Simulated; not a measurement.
**Lattice dynamics of SiTe2 monolayer (2H)**

How does SiTe2 monolayer (2H) vibrate, and is this structure a minimum?

Calculated with an electronic-structure code; DFT PBEsol, scalar-relativistic, plane waves, PAW; PAW set soft_1.

This is a report of a sequence of runs, with most program output left out.

### Step 1. The structure

The cell holds 3 atoms: 1 Si and 2 Te. Its edges and angles: a = 3.680 Å, b = 3.680 Å, c = 20.000 Å, α = 90.0°, β = 90.0°, γ = 120.0°. Vacuum lies along c.

### Step 2. Relaxation

The cell and atoms are relaxed, since residual forces and stress would shift the frequencies.

The program solves this slab on a cell height of its own, 31.0 Å, in place of the one typed.

Input file input.yaml:

```yaml
crystal:
  lattice:
    - [3.68, 0.0, 0.0]
    - [-1.84, 3.18697, 0.0]
    - [0.0, 0.0, 20.0]
  atoms:
    - { symbol: Si, position: [0.333333, 0.666667, 0.5] }
    - { symbol: Te, position: [0.666667, 0.333333, 0.59] }
    - { symbol: Te, position: [0.666667, 0.333333, 0.41] }
  periodic: [true, true, false]
kpoints:
  mp_grid: { grid: [15, 15, 1] }
hamiltonian:
  xc: pbesol
  pseudopotentials: { kind: paw, paw: { folder: soft_1 }, xc_functional: pbe }
scf:
  occupations: { method: gaussian, width: 0.1 }
output:
  forces: true
  stress: true
  eigenvalues: true
relax:
  adjacent_minimum: "off"
  f_tol: 0.005
  max_steps: 80
  cell: { stress_2d_tol: 0.02 }
```

Started as:

```sh
> dft run input.yaml --threads 4 --pin off --max-ram 16384MiB --backend cpu --events-out ev --progress --plain --runs-dir out
```

The job ended after 38 s (4 threads of Arm Neoverse V1, shared host; peak memory 0.7 GiB; 2.4 min of CPU time).

Relaxation path:

```csv
step,energy less that of the first step (eV),largest force component (eV/Å),volume (Å³)
1,0.0000,0.1941,363.57
2,-0.1147,0.2046,336.35
3,-0.1281,0.0598,327.70
4,-0.1285,0.0248,329.43
5,-0.1287,0.0048,329.06
6*,-0.1274,0.0050,329.06
```

Relaxation steps marked * repeat the geometry before them on a plane-wave basis chosen anew for their cell, so energy and pressure can jump there.

The run keeps the 12 symmetry operations that it works with, so distortions that break them were not tested.

```csv
cell as run,before,after,change
a (Å),3.680,3.501,-4.9 %
b (Å),3.680,3.501,-4.9 %
```

The atoms that moved most (Å, along periodic axes as changes of fractional coordinates times the final cell, across vacuum about the mean position):

```csv
atom,dx,dy,dz,length
Te2,0.000,0.000,0.108,0.108
Te3,0.000,0.000,-0.108,0.108
```

Final coordinates:

```xyz
3
Lattice="3.5010 0.0000 0.0000 -1.7505 3.0320 0.0000 0.0000 0.0000 31.0000" Properties=species:S:1:pos:R:3
Si    0.0000    2.0213   10.0000
Te    1.7505    1.0107   11.9080
Te    1.7505    1.0107    8.0920
```

This step gave:

```
gap on the k-mesh : 0 eV
area per atom     : 3.538 Å²
```

The relaxation ends with a largest force component of 0.0050 eV/Å.

### Step 3. Tight relaxation

Phonons need a cell at rest on their own settings, so the relaxation is repeated with tight tolerances on forces and stress on the k mesh and occupations of the first response run.

Input file input.yaml:

```yaml
crystal:
  lattice:
    - [3.50101553, 0.0, 0.0]
    - [-1.750507765, 3.0319683881, 0.0]
    - [0.0, 0.0, 31.0]
  atoms:
    - { symbol: Si, position: [0.3333333333, 0.6666666667, 0.3225806452] }
    - { symbol: Te, position: [0.6666666667, 0.3333333333, 0.3841286975] }
    - { symbol: Te, position: [0.6666666667, 0.3333333333, 0.2610325928] }
  periodic: [true, true, false]
kpoints:
  mp_grid: { grid: [18, 18, 1] }
hamiltonian:
  xc: pbesol
  pseudopotentials: { kind: paw, paw: { folder: soft_1 }, xc_functional: pbe }
scf:
  occupations: { method: methfessel_paxton, width: 0.2 }
output:
  forces: true
  stress: true
  eigenvalues: true
  write_density: true
  write_potential: true
  elf: true
  volumetric_format: npy
relax:
  adjacent_minimum: "off"
  f_tol: 0.001
  max_steps: 60
  cell: { stress_2d_tol: 0.002 }
```

Elapsed: 52 s, on 4 threads; peak memory 0.71 GiB; 3.4 min of CPU time.

Relaxation path:

```csv
step,energy less that of the first step (eV),largest force component (eV/Å),volume (Å³)
1,0.0000,0.0795,329.06
2,0.0011,0.1312,331.78
3,-0.0012,0.0012,330.53
4,-0.0012,0.0011,330.65
5,-0.0012,0.0001,330.70
6*,-0.0012,0.0001,330.70
```

Relaxation steps marked * repeat the geometry before them on a plane-wave basis chosen anew for their cell, so energy and pressure can jump there. Relaxation step 2 was tried and not accepted.

The run keeps the 12 symmetry operations that it works with, so distortions that break them were not tested.

```csv
cell as run,before,after,change
a (Å),3.501,3.510,+0.2 %
b (Å),3.501,3.510,+0.2 %
```

The atoms that moved most (Å, along periodic axes as changes of fractional coordinates times the final cell, across vacuum about the mean position):

```csv
atom,dx,dy,dz,length
Te3,0.000,0.000,0.012,0.012
Te2,0.000,0.000,-0.012,0.012
```

The relaxed structure:

```xyz
3
Lattice="3.5097 0.0000 0.0000 -1.7549 3.0395 0.0000 0.0000 0.0000 31.0000" Properties=species:S:1:pos:R:3
Si    0.0000    2.0263   10.0000
Te    1.7549    1.0132   11.8959
Te    1.7549    1.0132    8.1041
```

Numbers from this step:

- area per atom: 3.556 Å²

Electrostatic potential energy in the ac plane at fractional y = 0.333, with atoms of Te within 0.2 Å of it. With pseudopotentials it is smooth inside the atoms' cores, unlike the true potential.

Ten even steps from '_' (-29 eV) to '@' (0 eV), each cell a mean:
```
@@@@@@@@@@@@@@@@@@@@@@@@@@@@
@@@@@@@@@@@@@@@@@@@@@@@@@@@@
@@@@@@@@@@@@@@@@@@@@@@@@@@@@
@@@@@@@@@@@@@@@@@@@@@@@@@@@@
@@@@@@@@@@@@@@@@@@@@@@@@@@@@
@@@@@@@@@@@@@@@@@@@@@@@@@@@@
@@@@@@@@@@@@@@@@@@@@@@@@@@@@
@@@@@@@@@@@@@@@@@@@@@@@@@@@@
@@@@@@@@@@@@@@@@@@@@@@@@@@@@
@@@@@@@@@@@@@@@@@@@@@@@@@@@@
@@@@@@@@@@@@@@@@@@@@@@@@@@@@
@@@@@@@@@@@@@@@@@@@@@@@@@@@@
@@@@@@@@@@@@@@@@@@@@@@@@@@@@
@@@@@@@@@@@@@@%%%%##%%%%%%@@
##%%@@%%##++..__==**++::__--
##%%%%%%%%##**==========++**
##########%%%%####**####%%%%
##%%%%%%##++..__==****::__::
@@@@@@@@@@%%##++======++**##
@@@@@@@@@@@@@@@@@@@@@@@@@@@@
@@@@@@@@@@@@@@@@@@@@@@@@@@@@
@@@@@@@@@@@@@@@@@@@@@@@@@@@@
@@@@@@@@@@@@@@@@@@@@@@@@@@@@
@@@@@@@@@@@@@@@@@@@@@@@@@@@@
```
Columns run along a (3.5 Å; values clipped at the 3rd and 97th percentile), rows up along c (31.0 Å). Atoms in or near the plane, at fractional coordinates: Te at (0.67, 0.38), Te at (0.67, 0.26).

Valence density in the ac plane at fractional y = 0.333, with atoms of Te within 0.2 Å of it. It is the smooth field of the valence electrons, not physical close to the nuclei.

Values in e/Å³, 24 rows by 14 columns, each cell a mean:
```
 0  0  0  0  0  0  0  0  0  0  0  0  0  0
 0  0  0  0  0  0  0  0  0  0  0  0  0  0
 0  0  0  0  0  0  0  0  0  0  0  0  0  0
 0  0  0  0  0  0  0  0  0  0  0  0  0  0
 0  0  0  0  0  0  0  0  0  0  0  0  0  0
 0  0  0  0  0  0  0  0  0  0  0  0  0  0
 0  0  0  0  0  0  0  0  0  0  0  0  0  0
 0  0  0  0  0  0  0  0  0  0  0  0  0  0
 0  0  0  0  0  0  0  0  0  0  0  0  0  0
 0  0  0  0  0  0  0  0  0  0  0  0  0  0
 0  0  0  0  0  0  0  0  0  0  0  0  0  0
 0  0  0  0  0  0  0  0  0  0  0  0  0  0
 0  0  0  0  0  0  0  0  0  0  0  0  0  0
 0  0  0  0  0  0  0  0  0  0  0  0  0  0
 0  0  0  0  0  0  1  3  7 10  9  4  2  1
 0  0  0  0  0  0  0  1  1  2  2  1  0  0
 0  0  0  0  0  0  0  0  0  0  0  0  0  0
 0  0  0  0  0  0  1  3  7 11  9  5  2  1
 0  0  0  0  0  0  0  1  1  1  1  1  0  0
 0  0  0  0  0  0  0  0  0  0  0  0  0  0
 0  0  0  0  0  0  0  0  0  0  0  0  0  0
 0  0  0  0  0  0  0  0  0  0  0  0  0  0
 0  0  0  0  0  0  0  0  0  0  0  0  0  0
 0  0  0  0  0  0  0  0  0  0  0  0  0  0
```
Columns run along a (3.5 Å), rows up along c (31.0 Å). Atoms in or near the plane, at fractional coordinates: Te at (0.67, 0.38), Te at (0.67, 0.26).

ELF in the ac plane at fractional y = 0.333, with atoms of Te within 0.2 Å of it. It is the smooth field of the valence electrons, not physical close to the nuclei.

Ten even steps from '_' (0.00) to '@' (0.66), each cell a mean:
```
____________________________
____________________________
____________________________
____________________________
____________________________
____________________________
____________________________
____________________________
____________________________
____________________________
____________________________
____________________________
________________........____
==::....--++%%@@@@@@@@@@%%##
%%++--==##%%##==::::::==**%%
####****##%%##**++====++**##
%%%%%%%%%%##**++========++##
##++--==##%%**==::....--++##
**--::::++%%@@@@@@%%@@@@@@@@
__________..::--======--::..
____________________________
____________________________
____________________________
____________________________
```
Columns run along a (3.5 Å), rows up along c (31.0 Å). Atoms in or near the plane, at fractional coordinates: Te at (0.67, 0.38), Te at (0.67, 0.26).

The largest force component left is 0.069 meV/Å, within the tolerances set.

### Step 4. Modes at Γ

The zone centre comes first: it holds the modes that light can see, as far as symmetry allows. No field response is asked, since the mesh shows no gap.

input.yaml, the sections that differ from step 3:

```yaml
crystal:
  lattice:
    - [3.5097188352, 0.0, 0.0]
    - [-1.7548594176, 3.0395056715, 0.0]
    - [0.0, 0.0, 31.0]
  atoms:
    - { symbol: Si, position: [0.3333333333, 0.6666666667, 0.3225806452] }
    - { symbol: Te, position: [0.6666666667, 0.3333333333, 0.3837394854] }
    - { symbol: Te, position: [0.6666666667, 0.3333333333, 0.2614218049] }
  periodic: [true, true, false]
output:
  eigenvalues: true
phonons:
  method: dfpt
# kpoints, hamiltonian, scf: as in step 3
# relax: removed
```

It took 2 min on 4 threads; peak memory 2.2 GiB; 7.5 min of CPU time.

Numbers from this step:

```
sum-rule residual before enforcement                    : 1.67e-5 eV/Å²
point group                                             : -6m2
highest optical mode at the zone centre (no LO-TO term) : 193.6 cm⁻¹
lowest optical zone-centre mode                         : 61.97 cm⁻¹
```

Patterns of degenerate modes are one choice out of their space. The modes at Γ (shares of kinetic energy by element, %):

```csv
mode,frequency (cm⁻¹),symmetry,Si %,Te %
1,0.0,acoustic,10,90
2,0.0,acoustic,10,90
3,0.0,acoustic,10,90
4,62.0,E'',0,100
5,62.0,E'',0,100
6,131.9,A1',0,100
7,174.4,E',90,10
8,174.4,E',90,10
9,193.6,A2'',90,10
```

Displacements in mode 4 (62.0 cm⁻¹), the largest set to 1:
```
Si1  0.00  0.00  0.00
Te2  0.14  1.00  0.00
Te3 -0.14 -1.00  0.00
```

Displacements in mode 9 (193.6 cm⁻¹), the largest set to 1:
```
Si1  0.00  0.00  1.00
Te2  0.00  0.00 -0.11
Te3  0.00  0.00 -0.11
```

Before it was imposed, the acoustic sum rule was missed by 1.7e-5 eV/Å². Small misses are needed for a sound result but don't prove that mesh and cutoff are converged. The lowest optical mode is real, 62.0 cm⁻¹.

### Step 5. The dispersion

Stability and thermal properties need the whole zone. Linear response on a 6×6×1 q mesh gives force constants as far as a supercell of that size would.

Changes to input.yaml since step 4:

```diff
@@ -21 +21,10 @@
   method: dfpt
+  qmesh: [6, 6, 1]
+  temperatures: { t_max: 1000, t_step: 50 }
+  qpath:
+    path:
+      - [0.0, 0.0, 0.0]
+      - [0.5, 0.0, 0.0]
+      - [0.33333333, 0.33333333, 0.0]
+      - [0.0, 0.0, 0.0]
+    npoints: 10
```

Wall time 31 min (4 threads); peak memory 4.7 GiB; 2 h of CPU time.

This step gave:

- sum-rule residual before enforcement: 1.94e-5 eV/Å²
- lowest frequency on the path: -17.28 cm⁻¹
- highest frequency on the path or at a solved wavevector: 258.4 cm⁻¹
- lowest mode on the q mesh (acoustic modes at Γ apart): -10.15 cm⁻¹

Frequencies (cm⁻¹) solved at each irreducible wavevector; negative means imaginary. Frequencies by wavevector, by row:

```csv
q in reciprocal lattice units,star,mode 1,mode 2,mode 3,mode 4,mode 5,mode 6,mode 7,mode 8,mode 9
0 0 0,1,0,0,0,62,62,131.9,174.4,174.4,193.6
0 0.1667 0,6,-10.2,29.4,52.4,63.7,68.6,115,171.4,186.1,194.9
0 0.3333 0,6,28.8,45.8,73.9,75.6,86,103.3,150.1,185.7,233.2
0 -0.5 0,3,-9,50.1,76.2,87.9,96.3,116.6,123.9,192.1,257.8
0.1667 0.1667 0,6,-4.8,45.9,69.3,77,78.4,108.6,187.6,190.7,224.8
0.1667 0.3333 0,12,37.1,54.9,58.9,84.1,94.9,103.2,173.7,196,247.4
0.3333 0.3333 0,2,48.1,63.7,77.8,79.6,99.9,109.8,165.9,204.7,258.4
```

Interpolated from a 6×6×1 q mesh. Phonon branches along the path, in cm⁻¹:

```csv
point,branch 1,branch 2,branch 3,branch 4,branch 5,branch 6,branch 7,branch 8,branch 9
Γ,0,0,0,62,62,132,174,174,194
halfway,10,43,64,72,77,106,177,179,210
M,-9,50,76,88,96,117,124,192,258
halfway,37,58,59,87,99,104,165,196,252
K,48,64,78,80,100,110,166,205,258
halfway,-5,46,69,77,78,109,188,191,225
Γ,0,0,0,62,62,132,174,174,194
```

Tetrahedra on a 24×24×1 mesh, mean over bins of 5 cm-1. Interpolated from a 6×6×1 q mesh. The phonon density of states by wavenumber; read off at these points:

wavenumber (cm⁻¹), phonon density of states (1/cm⁻¹/cell) and a bar:
```
      -18     0.0056 
       -8     0.0099 #
        2     0.0103 ##
       12     0.0120 ##
       22     0.0217 #####
       28     0.0338 #########
       38     0.0327 #########
       48     0.0805 ########################
       58     0.0669 ####################
       68     0.0988 ##############################
       78     0.0437 ############
       82     0.0905 ###########################
       88     0.0663 ####################
       98     0.0283 #######
      102     0.0892 ###########################
      108     0.0714 #####################
      118     0.0115 ##
      122     0.0067 
      132     0.0072 #
      142     0.0065 
      152     0.0076 #
      162     0.0100 #
      172     0.0564 ################
      182     0.0406 ###########
      192     0.0753 ######################
      202     0.0248 ######
      212     0.0059 
      218     0.0071 
      228     0.0100 #
      238     0.0158 ###
      248     0.0251 ######
      258     0.0139 ###
```

The partial phonon density of states has structure finer than the step of the table below, so its rows give means over 5 cm⁻¹, whole bins alone (the curve runs from -26.3 to 275 cm⁻¹). Peaks (cm⁻¹: height): Si 155.8: 0.0123, 172.9: 0.0443, 191.8: 0.0754, 252.6: 0.0339; Te 47.7: 0.0725, 61.0: 0.0901, 68.5: 0.0977, 81.8: 0.0823, 104.6: 0.0871.

Phonopy on the run's constants, 19x19x1 mesh, Gaussian sigma 2.2 cm-1. Interpolated from a 6×6×1 q mesh. Table of partial phonon density of states by wavenumber; means over each step; values in 1/cm⁻¹/cell:

```csv
wavenumber (cm⁻¹),Si,Te
-20,5.0e-4,0.00249
-15,0.00199,0.0102
-10,0.00224,0.0120
-5,0.00154,0.00854
0,4.7e-4,0.00428
5,0.00155,0.0120
10,0.00138,0.0110
15,0.00160,0.0120
20,0.00247,0.0195
25,0.00256,0.0216
30,0.00430,0.0363
35,0.00405,0.0336
40,0.00368,0.0312
45,0.00485,0.0554
50,0.00354,0.0565
55,0.00149,0.0422
60,0.00206,0.0826
65,0.00149,0.0817
70,0.00139,0.0900
75,6.1e-4,0.0583
80,8.6e-4,0.0713
85,0.00116,0.0704
90,0.00124,0.0591
95,7.8e-4,0.0405
100,0.00284,0.0527
105,0.00466,0.0788
110,0.00256,0.0477
115,9.5e-4,0.0209
120,9.3e-4,0.00861
125,0.00294,0.00588
130,0.00508,0.00408
135,0.00605,0.00147
140,0.00575,9.3e-4
145,0.00378,6.2e-4
150,0.00594,0.00102
155,0.0104,0.00192
160,0.00455,8.5e-4
165,0.0139,0.00251
170,0.0355,0.00524
175,0.0401,0.00558
180,0.0325,0.00410
185,0.0466,0.00589
190,0.0642,0.00666
195,0.0647,0.00602
200,0.0342,0.00257
205,0.0140,8.9e-4
210,0.00806,7.4e-4
215,0.00325,3.0e-4
220,0.00814,7.3e-4
225,0.00789,6.9e-4
230,0.0101,8.5e-4
235,0.0131,0.00107
240,0.0167,0.00133
245,0.0207,0.00164
250,0.0291,0.00230
255,0.0259,0.00205
260,0.00601,4.8e-4
265,1.2e-4,1.2e-5
270,0,0
```

Symmetry leaves 7 wavevectors to solve. The lowest mode among them, the acoustic zeros apart, lies at q = (0, 0.167, 0) and is imaginary, 10.2i cm⁻¹, so the energy falls along it. Between them the interpolated path dips to 17i cm⁻¹.

### Step 6. Isotope substitution, element Si, natural mass 28.085 amu

An isotope changes the mass and not the force constants, so no new electronic calculation is needed; the shifts show which modes move this element.

The same force constants with the mass of Si changed from 28.085 to 29.974 u (phonopy, no LO-TO term). Both lists are sorted by frequency; levels can cross, so a row need not hold one and the same mode. Modes under 3 cm⁻¹ are left out. Isotope shifts, by row:

```csv
q,rank,natural mass (cm⁻¹),changed mass (cm⁻¹)
0 0 0,4,61.97,61.97
0 0 0,5,61.97,61.97
0 0 0,6,131.9,131.9
0 0 0,7,174.4,169.3
0 0 0,8,174.4,169.3
0 0 0,9,193.6,188
0 0.1667 0,1,-10.15,-10.1
0 0.1667 0,2,29.39,29.31
0 0.1667 0,3,52.35,52.27
0 0.1667 0,4,63.7,63.69
0 0.1667 0,5,68.57,68.57
0 0.1667 0,6,115,114.8
0 0.1667 0,7,171.4,166.4
0 0.1667 0,8,186.1,180.7
0 0.1667 0,9,194.9,189.6
0 0.3333 0,1,28.84,28.71
0 0.3333 0,2,45.79,45.68
0 0.3333 0,3,73.93,73.93
0 0.3333 0,4,75.57,75.53
0 0.3333 0,5,85.98,85.91
0 0.3333 0,6,103.3,103.1
0 0.3333 0,7,150.1,146.1
0 0.3333 0,8,185.7,180.2
0 0.3333 0,9,233.2,226.3
0 -0.5 0,1,-9.01,-9
0 -0.5 0,2,50.12,50.02
0 -0.5 0,3,76.22,76.22
0 -0.5 0,4,87.88,87.54
0 -0.5 0,5,96.35,96.23
0 -0.5 0,6,116.6,116.5
0 -0.5 0,7,123.9,120.5
0 -0.5 0,8,192.1,186.3
0 -0.5 0,9,257.8,250.1
```

A mode of this element alone would shift by -3.20 %. The highest zone-centre frequency without the field goes from 193.6 to 188.0 cm⁻¹ (-2.9 %). The product of the frequency ratios over all optical modes at Γ is 0.916; the product rule, (m/m′)^(3k/2) (M′/M)^(3/2) with k = 1 such atoms and M the mass of the cell, gives 0.916.

### Step 7. Another isotope, element Te, natural mass 127.6 amu

The same for Te, from 127.60 to 129.91 u.

The same force constants with the mass of Te changed from 127.600 to 129.906 u (phonopy, no LO-TO term). Both lists are sorted by frequency; levels can cross, so a row need not hold one and the same mode. Modes under 3 cm⁻¹ are left out. Isotope shifts, by row:

```csv
q,rank,natural mass (cm⁻¹),changed mass (cm⁻¹)
0 0 0,4,61.97,61.42
0 0 0,5,61.97,61.42
0 0 0,6,131.9,130.7
0 0 0,7,174.4,174.2
0 0 0,8,174.4,174.2
0 0 0,9,193.6,193.4
0 0.1667 0,1,-10.15,-10.07
0 0.1667 0,2,29.39,29.15
0 0.1667 0,3,52.35,51.9
0 0.1667 0,4,63.7,63.13
0 0.1667 0,5,68.57,67.96
0 0.1667 0,6,115,114.1
0 0.1667 0,7,171.4,171.3
0 0.1667 0,8,186.1,186
0 0.1667 0,9,194.9,194.6
0 0.3333 0,1,28.84,28.61
0 0.3333 0,2,45.79,45.41
0 0.3333 0,3,73.93,73.27
0 0.3333 0,4,75.57,74.9
0 0.3333 0,5,85.98,85.23
0 0.3333 0,6,103.3,102.4
0 0.3333 0,7,150.1,149.9
0 0.3333 0,8,185.7,185.6
0 0.3333 0,9,233.2,233.1
0 -0.5 0,1,-9.01,-8.93
0 -0.5 0,2,50.12,49.7
0 -0.5 0,3,76.22,75.54
0 -0.5 0,4,87.88,87.18
0 -0.5 0,5,96.35,95.52
0 -0.5 0,6,116.6,115.6
0 -0.5 0,7,123.9,123.8
0 -0.5 0,8,192.1,192
0 -0.5 0,9,257.8,257.6
```

A mode of this element alone would shift by -0.89 %. The highest zone-centre frequency without the field goes from 193.6 to 193.4 cm⁻¹ (-0.1 %). The product of the frequency ratios over all optical modes at Γ is 0.971; the product rule, (m/m′)^(3k/2) (M′/M)^(3/2) with k = 2 such atoms and M the mass of the cell, gives 0.971.

### Step 8. Outcome

| Property | Result |
| --- | --- |
| space group after relaxation (within 0.01 Å) | P-6m2 |
| area per atom | 3.56 Å² |
| electronic character | no gap on this mesh |
| highest optical mode at the zone centre (no LO-TO term) | 194 cm⁻¹ |
| lowest optical zone-centre mode | 62.0 cm⁻¹ |
| lowest mode on the q mesh (acoustic modes at Γ apart) | -10.2 cm⁻¹ |
| highest frequency on the path or at a solved wavevector | 258 cm⁻¹ |
| imaginary modes on the 6×6×1 q mesh | yes |

**Reading.** Modes are clearly imaginary (beyond 10i cm⁻¹) at 1 of the 7 irreducible wavevectors, most at q = (0, 0.167, 0) (10.2i cm⁻¹), so this structure is not a minimum of the energy. The optical modes at Γ span 62 to 194 cm⁻¹. The highest mode in this list at Γ, 193.6 cm⁻¹, is mostly motion of Si (90 % of the kinetic energy). With no gap, or one that is small against the smearing, the frequencies hang on the k mesh and the smearing, most of all near Kohn anomalies. In a sheet or slab the interpolated bending branch near Γ is rough, since the rotational sum rule isn't imposed. Spin-orbit coupling is left out, which can matter for the heavy elements here. The PAW files were made for PBE and serve the other functionals too. A phonon run warned that its eigensolver left some bands unconverged in a pass. The starting cell was built on a prototype and not taken from a measurement. These are harmonic frequencies at zero temperature: anharmonic shifts, linewidths and thermal expansion are left out.

[Logs are printed without paths, hosts, clocks, repeated set-up lines and the standing remarks that a program may print on its own settings, such as how far it seeks lower states.]

[Hosts, paths, dates, database ids (printed as entryN), source tags and the programs' standing remarks are cut or masked in the printed files.]
